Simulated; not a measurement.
# Phonon-limited resistivity of TiTe2 (P-3m1)

How good a conductor is TiTe2 (P-3m1) when only phonons scatter, and how much computing does the answer need?

Method: DFT PBE, scalar-relativistic, plane waves, PAW.

### Step 1. The starting structure

The structure is trigonal, space group P-3m1 (No. 164). Conventional cell: a = 3.777 Å, b = 3.777 Å, c = 6.498 Å, α = 90.00°, β = 90.00°, γ = 120.00°. Ti has 6 Te at 2.77 Å nearest. Nearest to Te lie 3 Ti at 2.77 Å. Farther neighbours and most contacts between anions are not listed.

### Step 2. Relaxing cell and atoms

The structure is brought to rest under this functional.

Contents of input.yaml:

```yaml
crystal:
  lattice:
    - [3.777, 0.0, 0.0]
    - [-1.8885, 3.2709779501, 0.0]
    - [0.0, 0.0, 6.498]
  atoms:
    - { symbol: Ti, position: [0.0, 0.0, 0.0] }
    - { symbol: Te, position: [0.6666666667, 0.3333333333, 0.2628] }
    - { symbol: Te, position: [0.3333333333, 0.6666666667, 0.7372] }
kpoints:
  mp_grid: { grid: [9, 9, 6] }
hamiltonian:
  xc: pbe
scf:
  occupations: { method: gaussian, width: 0.1 }
output:
  forces: true
  stress: true
  eigenvalues: true
  write_density: true
  write_potential: true
  elf: true
  volumetric_format: npy
relax:
  adjacent_minimum: "off"
  f_tol: 0.005
  max_steps: 80
  cell: { stress_tol: 0.05 }
```

Run with:

```console
> dft run input.yaml --threads 4 --pin off --max-ram 10240MiB --backend cpu --events-out ev --progress --plain --runs-dir out
```

Numbers of over 12 decimals in the logs are rounded to 6 here.

What it wrote:

```text
Engine: dft, aarch64-unknown-linux-gnu
Pseudopotentials: kind: paw
Pseudopotential: Ti, paw, valence charge 12, recommended cutoff 420 eV (normal), Ti.paw
Pseudopotential: Te, paw, valence charge 16, recommended cutoff 420 eV (normal), Te.paw
Functional definition: PBE
  parameter kappa = 0.804
  parameter beta = 0.066725
  exchange = pbe_x(kappa = kappa, mu = beta*pi^2/3)
  correlation = pbe_c(beta = beta)
Crystal: 3 atoms, lattice volume = 80.279 Å³
Basis set: ecut = 420 eV, 1581 PW (Γ), exchange–correlation on 54×54×90 points (8 copies of the dense FFT grid, shifted against one another)
Bands: 27, of which v1, the nominal top of the filled ones, is band 22 counted from 1 (21 counted from 0)
Symmetry: 12 space group operations
Space group: P-3m1 (ITA 164), of the structure as read, at distance tolerance 4.3e-5 Å
k-points: 62 of 486
Non-local potential: Ti, projectors of the file, l = 0: 3, l = 1: 2, l = 2: 3, l = 3: 1
Non-local potential: Te, projectors of the file, l = 0: 2, l = 1: 2, l = 2: 2, l = 3: 2
PAW form: soft (Blöchl's): semilocal exchange-correlation on the pseudo side does not see the compensation charge
PAW one-centre angular grid: Ti, 590 points (default); XC on 64 Gauss nodes
PAW one-centre angular grid: Te, 590 points (default); XC on 64 Gauss nodes
Initial density: superposition of atomic densities (neutral atoms: chi_scale 0, normalization atom), corrected by the library's trained network
Initial wavefunctions: pseudopotential atomic-orbital guess
Functional: x = pbe(κ = 0.804, μ = 0.219515), c = pbe(β = 0.066725)
SCF iter   1: F=—  HF=-16461.678789 eV  |F-HF|=—  |Δ(HF+E_count)|=         —  Δρ=3.28e-3  dr2=1.65e-2  ethr=1.77e-3  ⟨swp⟩=5.7  Hψ=7349  notcnv=0
preconditioner: auto → LDOS  [metal: Δε(μ)=0.016 eV  Ē_g=6.306 eV  σ=0.100 eV  W_gap=0.09  n_scr=22 (ndim 8)  ℏωp=16.6 eV  f_vac=0.014  D(μ)=1.56/eV (n_scr^D=2)  β→1.0]
SCF iter   2: F=—  HF=-16461.678881 eV  |F-HF|=—  |Δ(HF+E_count)|=   9.18e-5  Δρ=3.20e-3  dr2=1.64e-2  ethr=3.75e-5  ⟨swp⟩=2.8  Hψ=3620  notcnv=0  defer=32
SCF iter   3: F=—  HF=-16461.677070 eV  |F-HF|=—  |Δ(HF+E_count)|=   1.81e-3  Δρ=3.80e-4  dr2=2.21e-4  ethr=3.74e-5  ⟨swp⟩=1.7  Hψ=1727  notcnv=0  defer=32
SCF iter   4: F=—  HF=-16461.677076 eV  |F-HF|=—  |Δ(HF+E_count)|=   5.81e-6  Δρ=9.14e-5  dr2=8.36e-6  ethr=5.03e-7  ⟨swp⟩=2.0  Hψ=2059  notcnv=0  defer=32
SCF iter   5: F=—  HF=-16461.677063 eV  |F-HF|=—  |Δ(HF+E_count)|=   1.31e-5  Δρ=2.61e-5  dr2=1.21e-6  ethr=1.90e-8  ⟨swp⟩=2.0  Hψ=2941  notcnv=0  defer=32
SCF iter   6: F=—  HF=-16461.677062 eV  |F-HF|=—  |Δ(HF+E_count)|=   4.75e-8  Δρ=1.03e-5  dr2=1.81e-7  ethr=2.75e-9  ⟨swp⟩=2.0  Hψ=2941  notcnv=0  defer=32
SCF iter   7: F=-16461.677062 eV  HF=-16461.677062 eV  |F-HF|=1.23e-8  |Δ(HF+E_count)|=   2.36e-8  Δρ=3.15e-6  dr2=1.57e-8  ethr=2.27e-10  ⟨swp⟩=11.3  Hψ=10944  notcnv=0
SCF 1 converged in 7 iterations: F = -16461.677062 eV  dr2 = 1.57e-8
  greatest PAW one-centre occupation: 0.999 electrons in one spin orbital (limit 2), on the Ti atom at site 0 (counted from 0), in its partial waves of l = 0
relax step   1: F+E_penalty+E_count = -16461.67706243 eV  Δ(F+E_penalty+E_count) = +0.000e0 eV  max|allowed force component| = 2.690e-2 eV/Å  Δτ_max = 0.0000 Å  P = +0.919 GPa  Ω = 80.279 Å³  (7 SCF iters, dr2 threshold 1.00e-7 eV, accepted)
Crystal: 3 atoms, lattice volume = 84.572 Å³
Basis set: ecut = 420 eV, 1643 PW (Γ), exchange–correlation on 54×54×90 points (8 copies of the dense FFT grid, shifted against one another)
Initial density: handed on by an earlier stage of this run
Initial wavefunctions: those handed on with the density
iter 1 solved again at ethr=4.21e-4 eV; its pass at ethr=3.10e-3 eV (dr2=1.85e-1 eV) is discarded
SCF iter   1: F=—  HF=-16461.706712 eV  |F-HF|=—  |Δ(HF+E_count)|=         —  Δρ=8.06e-3  dr2=1.87e-1  ethr=4.21e-4  ⟨swp⟩=1.0  Hψ=8651  notcnv=0
preconditioner: auto → LDOS  [metal: Δε(μ)=0.014 eV  Ē_g=6.225 eV  σ=0.100 eV  W_gap=0.08  n_scr=22 (ndim 8)  ℏωp=16.2 eV  f_vac=0.026  D(μ)=1.56/eV (n_scr^D=2)  β→1.0]
SCF iter   2: F=—  HF=-16461.723617 eV  |F-HF|=—  |Δ(HF+E_count)|=   1.69e-2  Δρ=1.04e-2  dr2=3.34e-1  ethr=4.21e-4  ⟨swp⟩=2.7  Hψ=3123  notcnv=0
SCF iter   3: F=—  HF=-16461.688329 eV  |F-HF|=—  |Δ(HF+E_count)|=   3.53e-2  Δρ=2.77e-3  dr2=2.28e-2  ethr=4.21e-4  ⟨swp⟩=2.0  Hψ=2329  notcnv=0  defer=2
SCF iter   4: F=—  HF=-16461.685819 eV  |F-HF|=—  |Δ(HF+E_count)|=   2.51e-3  Δρ=1.94e-4  dr2=2.58e-5  ethr=5.17e-5  ⟨swp⟩=1.8  Hψ=2020  notcnv=0  defer=2
SCF iter   5: F=—  HF=-16461.685892 eV  |F-HF|=—  |Δ(HF+E_count)|=   7.30e-5  Δρ=5.33e-5  dr2=3.42e-6  ethr=5.87e-8  ⟨swp⟩=2.5  Hψ=3074  notcnv=0  defer=2
SCF iter   6: F=—  HF=-16461.685892 eV  |F-HF|=—  |Δ(HF+E_count)|=   2.28e-7  Δρ=2.21e-5  dr2=5.39e-7  ethr=7.78e-9  ⟨swp⟩=2.0  Hψ=2721  notcnv=0  defer=2
SCF iter   7: F=-16461.685892 eV  HF=-16461.685892 eV  |F-HF|=2.96e-8  |Δ(HF+E_count)|=   1.41e-7  Δρ=4.23e-6  dr2=3.86e-8  ethr=6.82e-10  ⟨swp⟩=11.6  Hψ=12436  notcnv=0
SCF 2 converged in 7 iterations: F = -16461.685892 eV  dr2 = 3.86e-8
relax step   2: F+E_penalty+E_count = -16461.68589197 eV  Δ(F+E_penalty+E_count) = -8.830e-3 eV  max|allowed force component| = 9.565e-2 eV/Å  Δτ_max = 0.0683 Å  P = -0.041 GPa  Ω = 84.572 Å³  energy of the carried Pulay correction = -6.119e-4 eV  (7 SCF iters, dr2 threshold 3.00e-7 eV, accepted)
Crystal: 3 atoms, lattice volume = 84.187 Å³
Basis set: ecut = 420 eV, 1619 PW (Γ), exchange–correlation on 54×54×90 points (8 copies of the dense FFT grid, shifted against one another)
iter 1 solved again at ethr=5.10e-6 eV; its pass at ethr=3.10e-3 eV (dr2=2.25e-3 eV) is discarded
SCF iter   1: F=—  HF=-16461.688844 eV  |F-HF|=—  |Δ(HF+E_count)|=         —  Δρ=1.33e-3  dr2=2.76e-3  ethr=5.10e-6  ⟨swp⟩=2.2  Hψ=9277  notcnv=0
preconditioner: auto → LDOS  [metal: Δε(μ)=0.027 eV  Ē_g=6.134 eV  σ=0.100 eV  W_gap=0.15  n_scr=22 (ndim 8)  ℏωp=16.2 eV  f_vac=0.023  D(μ)=1.76/eV (n_scr^D=10)  β→1.0]
SCF iter   2: F=—  HF=-16461.689133 eV  |F-HF|=—  |Δ(HF+E_count)|=   2.89e-4  Δρ=1.01e-3  dr2=3.44e-3  ethr=5.10e-6  ⟨swp⟩=2.0  Hψ=2978  notcnv=0
SCF iter   3: F=—  HF=-16461.688670 eV  |F-HF|=—  |Δ(HF+E_count)|=   4.63e-4  Δρ=1.92e-4  dr2=6.77e-5  ethr=5.10e-6  ⟨swp⟩=3.0  Hψ=2993  notcnv=0
SCF iter   4: F=—  HF=-16461.688741 eV  |F-HF|=—  |Δ(HF+E_count)|=   7.11e-5  Δρ=5.73e-5  dr2=3.61e-6  ethr=1.54e-7  ⟨swp⟩=3.0  Hψ=2810  notcnv=0
SCF iter   5: F=-16461.688741 eV  HF=-16461.688741 eV  |F-HF|=4.51e-8  |Δ(HF+E_count)|=   3.86e-7  Δρ=1.26e-5  dr2=9.48e-8  ethr=6.82e-10  ⟨swp⟩=8.6  Hψ=12445  notcnv=0
SCF 3 converged in 5 iterations: F = -16461.688741 eV  dr2 = 9.48e-8
relax step   3: F+E_penalty+E_count = -16461.68874097 eV  Δ(F+E_penalty+E_count) = -2.849e-3 eV  max|allowed force component| = 1.166e-1 eV/Å  Δτ_max = 0.0229 Å  P = -0.606 GPa  Ω = 84.187 Å³  energy of the carried Pulay correction = -5.583e-4 eV  (5 SCF iters, dr2 threshold 3.00e-7 eV, accepted)
[...]
relax step   4: F+E_penalty+E_count = -16461.69080393 eV  Δ(F+E_penalty+E_count) = -2.063e-3 eV  max|allowed force component| = 1.718e-2 eV/Å  Δτ_max = 0.0097 Å  P = -0.101 GPa  Ω = 83.923 Å³  energy of the carried Pulay correction = -5.214e-4 eV  (5 SCF iters, dr2 threshold 3.00e-7 eV, accepted)
[...]
relax step   5: F+E_penalty+E_count = -16461.69108556 eV  Δ(F+E_penalty+E_count) = -2.816e-4 eV  max|allowed force component| = 3.437e-4 eV/Å  Δτ_max = 0.0073 Å  P = +0.011 GPa  Ω = 84.096 Å³  energy of the carried Pulay correction = -5.456e-4 eV  (5 SCF iters, dr2 threshold 5.32e-8 eV, accepted)
[...]
relax step   6: F+E_penalty+E_count = -16461.69109881 eV  Δ(F+E_penalty+E_count) = -1.325e-5 eV  max|allowed force component| = 1.317e-3 eV/Å  Δτ_max = 0.0030 Å  P = +0.014 GPa  Ω = 84.229 Å³  energy of the carried Pulay correction = -5.642e-4 eV  (7 SCF iters, accepted)
Basis set: ecut = 420 eV, 1619 PW (Γ), exchange–correlation on 54×54×96 points (8 copies of the dense FFT grid, shifted against one another)
Initial wavefunctions: pseudopotential atomic-orbital guess (no wavefunctions were taken with the density)
iter 1 solved again at ethr=2.65e-7 eV; its pass at ethr=3.10e-3 eV (dr2=1.17e-4 eV) is discarded
SCF iter   1: F=—  HF=-16461.690337 eV  |F-HF|=—  |Δ(HF+E_count)|=         —  Δρ=3.29e-4  dr2=2.37e-6  ethr=2.65e-7  ⟨swp⟩=3.1  Hψ=11301  notcnv=0
preconditioner: auto → LDOS  [metal: Δε(μ)=0.008 eV  Ē_g=6.182 eV  σ=0.100 eV  W_gap=0.04  n_scr=22 (ndim 8)  ℏωp=16.2 eV  f_vac=0.026  D(μ)=1.77/eV (n_scr^D=10)  β→1.0]
SCF iter   2: F=—  HF=-16461.691691 eV  |F-HF|=—  |Δ(HF+E_count)|=   1.35e-3  Δρ=2.64e-5  dr2=2.08e-6  ethr=5.40e-9  ⟨swp⟩=2.7  Hψ=3024  notcnv=0
SCF iter   3: F=—  HF=-16461.691691 eV  |F-HF|=—  |Δ(HF+E_count)|=   5.96e-7  Δρ=1.45e-5  dr2=4.61e-7  ethr=4.73e-9  ⟨swp⟩=2.0  Hψ=2036  notcnv=0
SCF iter   4: F=—  HF=-16461.691691 eV  |F-HF|=—  |Δ(HF+E_count)|=   4.47e-7  Δρ=3.62e-6  dr2=2.83e-8  ethr=1.05e-9  ⟨swp⟩=1.8  Hψ=1792  notcnv=0
SCF iter   5: F=—  HF=-16461.691691 eV  |F-HF|=—  |Δ(HF+E_count)|=   3.83e-9  Δρ=1.10e-6  dr2=1.68e-9  ethr=6.44e-11  ⟨swp⟩=2.5  Hψ=2588  notcnv=0
SCF iter   6: F=—  HF=-16461.691691 eV  |F-HF|=—  |Δ(HF+E_count)|=  2.62e-10  Δρ=1.58e-7  dr2=3.29e-11  ethr=3.82e-12  ⟨swp⟩=2.0  Hψ=2976  notcnv=0
SCF iter   7: F=-16461.691691 eV  HF=-16461.691691 eV  |F-HF|=0.00e0  |Δ(HF+E_count)|=  4.37e-11  Δρ=4.33e-8  dr2=9.85e-13  ethr=1.00e-12  ⟨swp⟩=6.2  Hψ=6937  notcnv=0
SCF 7 converged in 7 iterations: F = -16461.691691 eV  dr2 = 9.85e-13
relax step   7: F+E_penalty+E_count = -16461.69169112 eV  Δ(F+E_penalty+E_count) = -5.923e-4 eV  max|allowed force component| = 1.200e-3 eV/Å  Δτ_max = 0.0000 Å  P = +0.016 GPa  Ω = 84.229 Å³  stress off target by 3.02e-2 GPa  SCF on the basis re-selected at this cell (its energy is not comparable with the rows above)  (7 SCF iters)
basis re-selected at this cell: Δ(F+E_penalty+E_count) = -5.923e-4 eV, ΔP = +0.002 GPa vs the last step (what re-selecting the basis moved, of the pressure what is left beyond the Pulay correction that the steps carried, after the strain that the cell walked since its last selection, with what the two solves' SCF thresholds leave and, on support functions, any second-order correction that the steps lacked; it is no measure of the basis error at this ecutwfc). The dense FFT grid was sized anew with the basis: this SCF ran on 27×27×48 points, the steps before it on 27×27×45, so part of this shift can come from that change (see relax.cell in the input reference). [rest of the remark cut]
SCF converged after 7 iterations
Free energy (F): -16461.691691 eV
Harris-Foulkes:  -16461.691691 eV  (|F-HF|=0.00e0)
Internal energy: -16461.682839 eV  (E = F + TS)
E sigma→0 (E₀):  -16461.687265 eV
Entropy (-TS):   -0.008852 eV (-2.951 meV/atom)
Fermi energy:    9.532315 eV
--- Per-component energies (eV) ---
  E_band       = -698.657924
  E_kinetic    = 632.314197
  E_local      = -3701.384977  (includes V_loc(G=0)·N_el)
  E_nonlocal   = -612.069004
  E_hartree    = 2121.946984
  E_xc         = -346.137368
  E_vxc        = -330.366912  (∫ρ·V_xc dr)
  E_paw        = -10372.478332  (= ΣΔE_a)
  E_vpaw       = -931.045001  (= ΣTr[D̂ρ^β])
  E_aug_tail   = -0.000224  (compensation charges beyond the density's cutoff)
  E_ewald      = -4183.874114
  E_smearing   = -0.008852  (= −TS)
  E_closure    = 0.000000  (closes the sum)
  Σ components = -16461.691691   (vs F -16461.691691, Δ=0.00e0)
--- Forces (eV/Å), atoms counted from 1 ---
  atom   1  Ti    -0.00000000     0.00000000     0.00000000
  atom   2  Te     0.00000000    -0.00000000     0.00120038
  atom   3  Te    -0.00000000     0.00000000    -0.00120038
  max |Σ_I F_I| component: 1.05e-30 eV/Å
--- Stress (GPa, compression-positive) ---
        0.009401       0.000000       0.000000
       -0.000000       0.009401      -0.000000
        0.000000      -0.000000       0.030189
  P = ⅓ Tr σ = 0.0163 GPa (0.163 kbar)
--- Band table (eV; the first three rows and the last of 62) ---
  k-point 0: bands = [... 18 lower, 7.9671, 9.6056, 9.8541, 9.9449, 9.9449, 10.6351, 10.6351, 12.6913, ... 1 higher]
  k-point 1: bands = [... 18 lower, 7.9764, 8.8531, 9.9434, 9.9434, 10.2105, 10.5867, 10.5867, 12.7573, ... 1 higher]
  k-point 2: bands = [... 18 lower, 7.9955, 7.9955, 9.9407, 9.9407, 10.3868, 10.4955, 10.4955, 12.8858, ... 1 higher]
  k-point 61: bands = [... 18 lower, 5.8159, 6.5233, 7.7511, 7.7511, 10.5532, 10.5604, 10.5604, 12.3458, ... 1 higher]
--- Relaxed structure (6 steps of the walk, 6 accepted, 1 SCFs on fresh bases) ---
  F+E_penalty+E_count = -16461.69169112 eV   max|allowed force component| = 1.200e-3 eV/Å   (the final SCF, on the basis selected at the relaxed cell)
  cell:  # Å, volume = 84.2293 Å³
    - [3.770977, 0, 2.4675754599541132e-17]
    - [-1.885488, 3.265762, -1.2337877299770566e-17]
    - [4.2452489644603365e-17, 0, 6.839511]
  atoms:
    - { symbol: Ti, position: [0, 0, 5.784191337770207e-19] }
    - { symbol: Te, position: [0.666667, 0.333333, 0.252748] }
    - { symbol: Te, position: [0.333333, 0.666667, 0.747252] }
```

Run time: 15 s. Hardware: 4 threads of Arm Neoverse V1, shared host; peak memory 0.49 GiB.

The steps of the relaxation:

| step | energy less that of the first step (eV) | largest force component (eV/Å) | pressure (GPa) | volume (Å³) |
| --- | --- | --- | --- | --- |
| 1 | 0.0000 | 0.0269 | 0.92 | 80.28 |
| 2 | -0.0088 | 0.0957 | -0.04 | 84.57 |
| 3 | -0.0117 | 0.1166 | -0.61 | 84.19 |
| 4 | -0.0137 | 0.0172 | -0.10 | 83.92 |
| 5 | -0.0140 | 0.0003 | 0.01 | 84.10 |
| 6 | -0.0140 | 0.0013 | 0.01 | 84.23 |
| 7* | -0.0146 | 0.0012 | 0.02 | 84.23 |

Relaxation steps marked * repeat the geometry before them on a plane-wave basis chosen anew for their cell, so energy and pressure can jump there.

Forces are held to the 12 operations that the run works with; a distortion that breaks them can't arise in this run.

| conventional cell, symmetrised | before | after | change |
| --- | --- | --- | --- |
| a (Å) | 3.777 | 3.771 | -0.2 % |
| b (Å) | 3.777 | 3.771 | -0.2 % |
| c (Å) | 6.498 | 6.840 | +5.3 % |
| volume (Å³/atom) | 26.76 | 28.08 | +4.9 % |

The atoms that moved most (Å, as changes of fractional coordinates times the final cell):

```csv
atom,dx,dy,dz,length
Te3,0.000,0.000,0.069,0.069
Te2,0.000,0.000,-0.069,0.069
```

Final coordinates:

```xyz
3
Lattice="3.7710 0.0000 0.0000 -1.8855 3.2658 0.0000 0.0000 0.0000 6.8395" Properties=species:S:1:pos:R:3 pbc="T T T"
Ti    0.0000    0.0000    0.0000
Te    1.8855    1.0886    1.7287
Te    0.0000    2.1772    5.1108
```

This step gave:

```
pressure          : 0.01633 GPa
volume per atom   : 28.08 Å³
metallic on mesh  : yes
gap on the k-mesh : 0 eV
```

ELF in the ac plane at fractional y = 0.333, with atoms of Te within 0.2 Å of it. It is the smooth field of the valence electrons, not physical close to the nuclei.

Ten even steps from '0' (0.02) to '9' (0.73), each cell a mean:
```
11111112222211
33333321111122
67777642100135
89998753100247
88888853100247
88888753100247
88888752000147
88888742000136
78998631000025
57876310000002
23442100000000
00000012454310
00000247999853
31002699999997
62014898877899
73126886434678
74236864100367
85247763000157
85347863000257
85347875322468
63125887555688
41012688777887
10001257777764
00000124555432
```
Columns run along a (3.8 Å), rows up along c (6.8 Å). Atoms in or near the plane, at fractional coordinates: Te at (0.67, 0.25).

Valence density in the ac plane at fractional y = 0.333, with atoms of Te within 0.2 Å of it. It is the smooth field of the valence electrons, not physical close to the nuclei.

Ten steps, logarithmic in the rise over the least value, from '0' (0 e/Å³) to '9' (16 e/Å³), each cell a mean:
```
11111100000001
11221100000001
12221110000001
22222110000011
22222110000011
22222110000011
22222110000001
12221100000001
11111100000000
00000000000000
00000000000000
00000000000000
00000000111100
00000011222211
00000122343321
10001234676532
11001236898743
21011247999853
21111246899743
11111234677532
11111223444322
11111122222221
11111111111111
11111111111111
```
Columns run along a (3.8 Å), rows up along c (6.8 Å). Atoms in or near the plane, at fractional coordinates: Te at (0.67, 0.25).

Electrostatic potential energy in the ac plane at fractional y = 0.333, with atoms of Te within 0.2 Å of it. With pseudopotentials it is smooth inside the atoms' cores, unlike the true potential.

Ten even steps from '_' (-9 eV) to '@' (28 eV), each cell a mean:
```
==------====++++++++++++++==
====----====++++++++++++++++
============++++++++++++++++
====----====++++++++++++++++
==--::::--==++++++++++++++++
--::::::--==++++++++++++++==
==--::::--==++++++++++++++==
====----====++++++++++++++++
++======++++++++++++++++++++
++++++++++++++++******++++++
++++++++++++++++++****++++++
++++++++++++++++++++++++++++
++******++++++++++++++++++++
++++**++++++++==------====++
++++++++++++--..______..--==
++++++++++==..__--++==..__--
==++++++++--__--%%@@@@++__..
==++++++==::__++@@@@@@%%....
==++++++==::__--@@@@@@**__..
==++++++==--..__==**++..__::
============--..________::==
==============--::::::--====
==------======++============
==--------==++++++++++++++==
```
Columns run along a (3.8 Å; values clipped at the 3rd and 97th percentile), rows up along c (6.8 Å). Atoms in or near the plane, at fractional coordinates: Te at (0.67, 0.25).

The largest force is now 0.0012 eV/Å and the largest stress component 0.030 GPa.

(Continued in part 2 of 4.)

[Logs are printed without paths, hosts, clocks, repeated set-up lines and the standing remarks that a program may print on its own settings, such as how far it seeks lower states.]

[Hosts, paths, dates, database ids (printed as entryN), source tags and the programs' standing remarks are cut or masked in the printed files.]
